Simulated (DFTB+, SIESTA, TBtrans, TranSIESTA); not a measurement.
# C5 chain between two Li chains (relaxed at zero bias, lead layers held): electron transport, part 3 of 4

Aim: how much does the transmission of C5 chain between two Li chains (relaxed at zero bias, lead layers held) hang on the level of theory? The current runs along the third cell vector; the first and last atoms are layers of the leads.

SIESTA 5.4.2, TranSIESTA 5.4.2, TBtrans 5.4.2, DFTB+ 25.1 and DFTB+ 25.1, with a numpy script; PBE, numerical atomic orbitals (DZP), PseudoDojo norm-conserving files converted to PSML; other levels are named step by step (the session's first sound run).

So far, conductance (G₀): step 5 (transmission at zero bias, case PBE, DZP) 6.5e-7. Also open channels of the lead: step 5 0.999.

## (7) T(E) at 0 V, case basis SZP

This step: PBE, numerical atomic orbitals (SZP), PseudoDojo norm-conserving files converted to PSML; open system by non-equilibrium Green functions (TBtrans 5.4.2).

Input file TBT.fdf:

```
TS.Voltage 0 eV
%block TBT.k
  1 0 0 0.0
  0 1 0 0.0
  0 0 1 0.0
%endblock TBT.k
%block TBT.Contour.line
  from -2.0125 eV to 2.0125 eV
  delta 0.025 eV
  method mid-rule
%endblock TBT.Contour.line
TBT.T.Bulk true
TBT.DOS.Gf true
TBT.T.Eig 3
TBT.Elecs.Eta 0.0001 eV
TBT.DOS.A true
TBT.Current.Orb true
%include DEV.fdf
```

On the command line:

```
> OMP_NUM_THREADS=1 mpirun -n 2 tbtrans TBT.fdf > szp.tbt0.out
```

The program printed:

```text
[set-up: chosen lines alone; mixer, timer, moment and ruler lines and repeats of a warning are left out throughout]
                           *  WELCOME TO TBtrans  *
reinit: Reading from file TBT.fdf
reinit: System Label: DEV
tbt: Number of transport k-points = 1
tbt: Electronic temperature (reference)             =  300.0000 K
tbt: No applied bias
tbt:           >> Electrodes <<
tbt: >> Left
tbt:   Chemical shift                               =    0.000000 eV
tbt:   Electronic temperature                       =  300.000000 K
[...]
tbt:   Electronic temperature                       =  300.000000 K
tbt:   Electrode self-energy imaginary Eta          =  0.1000E-03 eV
ts:              >> TBtrans contour <<
 Left principal cell is perfect!
 Right principal cell is perfect!
Region (9): [A]-device
  [ 4 -- 12 ]
  [ 1 -- 3 ]
  [ 4 -- 5 ]
  [ 13 -- 15 ]
  [ 11 -- 12 ]
Region (3): [TRI] device region
tbt: [memory] sum of electrode and sparse: 281.973 kB
tbt: Estimated file size of DEV.TBT.nc: 2.593 MB
[...]
Currents (ensure entire Fermi function window):
Left -> Right, V [V] / I [A]:  0.00000     V /  0.00000     A
Left -> Right, V [V] / P [W]:  0.00000     V /  0.00000     W
```

It took 0.99 s on 2 MPI ranks of Intel Xeon Platinum 8259CL at 2.50GHz (Skylake/Cascade Lake), shared host; peak memory 0.2 GiB.

One spin; set to 0 where a lead has no channel. The transmission by energy, zero at the Fermi level:

```csv
energy (eV),transmission
-2.000,0
-1.800,0
-1.600,0
-1.400,0
-1.200,0
-1.000,0
-0.800,0
-0.600,2.8e-12
-0.400,5.1e-8
-0.200,3.6e-7
0.000,8.6e-7
0.200,1.2e-6
0.400,1.4e-6
0.600,1.5e-6
0.800,1.7e-6
1.000,2.0e-6
1.200,2.5e-6
1.400,2.9e-6
1.600,0.00345
1.800,0.0112
2.000,0.0233
```

The conductance is 8.5e-7 G0, 31 % over that of the case PBE, DZP. At the Fermi level one eigenchannel carries it, with T = 8.6e-7. The thermopower is negative, since T(E) rises through the Fermi level. By hand: Mott's formula S = −(π²k²T/3e) d ln T/dE has the factor 7.33 µV/K × eV at 300 K; T(−0.05 eV) = 7.35e-7 and T(+0.05 eV) = 9.67e-7 give a slope of 2.74 per eV and S ≈ -20.1 µV/K, against -19.7 from the full integral.

## (8) The junction as a periodic cell

This step: GFN1-xTB Hamiltonian of the periodic cell between leads' self-energies (DFTB+ 25.1).

Changed here: GFN1-xTB. The periodic cell gives self-consistent charges, from which the Hamiltonian is then written out; one principal layer of the lead was run in the same way.

Input file dftb_in.hsd:

```
Geometry = GenFormat {
  <<< "geo.gen"
}
Hamiltonian = xTB {
  Method = "GFN1-xTB"
  SccTolerance = 1e-06
  MaxSccIterations = 300
  Mixer = Broyden {
    MixingParameter = 0.1
  }
  Filling = Fermi {
    Temperature [K] = 300
  }
  KPointsAndWeights = SupercellFolding {
    1 0 0
    0 1 0
    0 0 2
    0.0 0.0 0.0
  }
}
Options {
  WriteChargesAsText = Yes
}
Analysis {
  MullikenAnalysis = Yes
  PrintForces = Yes
}
ParserOptions {
  ParserVersion = 14
}
```

Input file geo.gen:

```
15 S
  Li C
   1 1     4.500000     4.500000     1.475000
   2 1     4.500000     4.500000     4.425000
   3 1     4.500000     4.500000     7.375000
   4 1     4.500000     4.500000    10.197380
   5 1     4.500000     4.500000    13.256449
   6 2     4.500000     4.500000    15.183208
   7 2     4.500000     4.500000    16.484044
   8 2     4.500000     4.500000    17.805388
   9 2     4.500000     4.500000    19.126706
  10 2     4.500000     4.500000    20.427476
  11 1     4.500000     4.500000    22.354256
  12 1     4.500000     4.500000    25.426631
  13 1     4.500000     4.500000    28.262400
  14 1     4.500000     4.500000    31.212400
  15 1     4.500000     4.500000    34.162400
  0.0 0.0 0.0
  9.000000 0.000000 0.000000
  0.000000 9.000000 0.000000
  0.000000 0.000000 35.637400
```

On the command line:

```
> OMP_NUM_THREADS=2 dftb+ > dftb.out
```

The program printed:

```text
|  DFTB+ development version (commit: a23bfb2)
[...]
WARNING!
-> Dipole printed for extended system : value printed is not well defined
[...]
Mode:                        Static calculation
Self consistent charges:     Yes
SCC-tolerance:                 0.100000E-05
Max. scc iterations:                    300
[...]
Electronic solver:           Relatively robust
Mixer:                       Broyden mixer
[...]
-> parametrization:          GFN1-xTB
-> repulsion:                Yes
-> dispersion:               Yes
-> halogen bonding:          Yes
-> electrostatics:           Yes
   -> isotropic:             Yes
   -> anisotropic:           No
   -> third-order:           Yes
[...]
Included shells:            Li:  s, p
                             C:  s, p
[...]
***  Geometry step: 0
 iSCC Total electronic   Diff electronic      SCC error
    1   -0.14055830E+02    0.00000000E+00    0.12977526E+01
    2   -0.13811046E+02   -0.14055830E+02    0.81288502E+00
    3   -0.11542335E+02    0.24478405E+00    0.16200496E+01
    4   -0.12978818E+02    0.22687103E+01    0.15039633E+01
    5   -0.13867889E+02   -0.14364824E+01    0.59305004E+00
    6   -0.14018738E+02   -0.88907182E+00    0.52399822E+00
    7   -0.12586340E+02   -0.15084812E+00    0.95795165E+00
    8   -0.14000507E+02    0.14323976E+01    0.40595757E+00
    9   -0.14037698E+02   -0.14141671E+01    0.36399704E+00
   10   -0.14079596E+02   -0.37190961E-01    0.33359986E+00
   11   -0.14234783E+02   -0.41898318E-01    0.93006669E-01
   12   -0.14241047E+02   -0.15518685E+00    0.89564355E-01
   13   -0.14246424E+02   -0.62638698E-02    0.83919481E-01
   14   -0.14248435E+02   -0.53772952E-02    0.78647622E-01
   15   -0.14127471E+02   -0.20101779E-02    0.26365880E+00
   16   -0.13961134E+02    0.12096358E+00    0.42098734E+00
   17   -0.14105230E+02    0.16633654E+00    0.29286620E+00
   18   -0.14165391E+02   -0.14409564E+00    0.22287836E+00
   19   -0.14162280E+02   -0.60161088E-01    0.22695742E+00
[...]
20   -0.14169500E+02    0.31109024E-02    0.21739335E+00
   21   -0.14188000E+02   -0.72192559E-02    0.19091189E+00
   22   -0.14238681E+02   -0.18500098E-01    0.84390620E-01
   23   -0.14248454E+02   -0.50681424E-01    0.39255953E-01
   24   -0.14247667E+02   -0.97725884E-02    0.45634558E-01
   25   -0.14248805E+02    0.78633141E-03    0.37267540E-01
   26   -0.14250919E+02   -0.11377962E-02    0.50763083E-02
   27   -0.14250768E+02   -0.21139160E-02    0.11892037E-01
   28   -0.14250908E+02    0.15118545E-03    0.29300433E-02
   29   -0.14250901E+02   -0.14007304E-03    0.48236061E-02
   30   -0.14250849E+02    0.71000397E-05    0.75986791E-02
   31   -0.14250866E+02    0.52272424E-04    0.65483358E-02
   32   -0.14250908E+02   -0.17961417E-04    0.40859855E-03
   33   -0.14250908E+02   -0.41240580E-04    0.25249641E-03
   34   -0.14250908E+02   -0.75889210E-06    0.21200269E-03
   35   -0.14250910E+02    0.19826649E-07    0.21319605E-03
   36   -0.14250907E+02   -0.13063925E-05    0.38910393E-03
   37   -0.14250909E+02    0.28380414E-05    0.68850903E-04
   38   -0.14250909E+02   -0.19096415E-05    0.53763122E-04
   39   -0.14250908E+02    0.84191704E-07    0.56697570E-04
[...]
40   -0.14250909E+02    0.34676528E-06    0.24703056E-04
   41   -0.14250909E+02   -0.12267649E-06    0.31055052E-05
   42   -0.14250909E+02   -0.82408899E-07    0.54632629E-05
   43   -0.14250909E+02    0.17929693E-07    0.13119984E-05
   44   -0.14250909E+02   -0.15292668E-07    0.15554275E-05
   45   -0.14250909E+02    0.35237235E-09    0.12745079E-05
[...]
46   -0.14250909E+02    0.71782758E-09    0.44801272E-06
Total Energy:                      -14.0297339607 H         -381.7685 eV
Extrapolated to 0K:                -14.0317070061 H         -381.8222 eV
Total Mermin free energy:          -14.0336800515 H         -381.8759 eV
```

This step gave:

```
Fermi energy : -9.954 eV
```

[end of part 3 of 4]

[Logs are printed without paths, hosts, clocks, repeated set-up lines and the standing remarks that a program may print on its own settings, such as how far it seeks lower states.]

[Hosts, paths, dates, database ids (printed as entryN), source tags and the programs' standing remarks are cut or masked in the printed files.]

[The hand estimate by Mott's formula is printed only where it lies within 25 % of the full integral.]
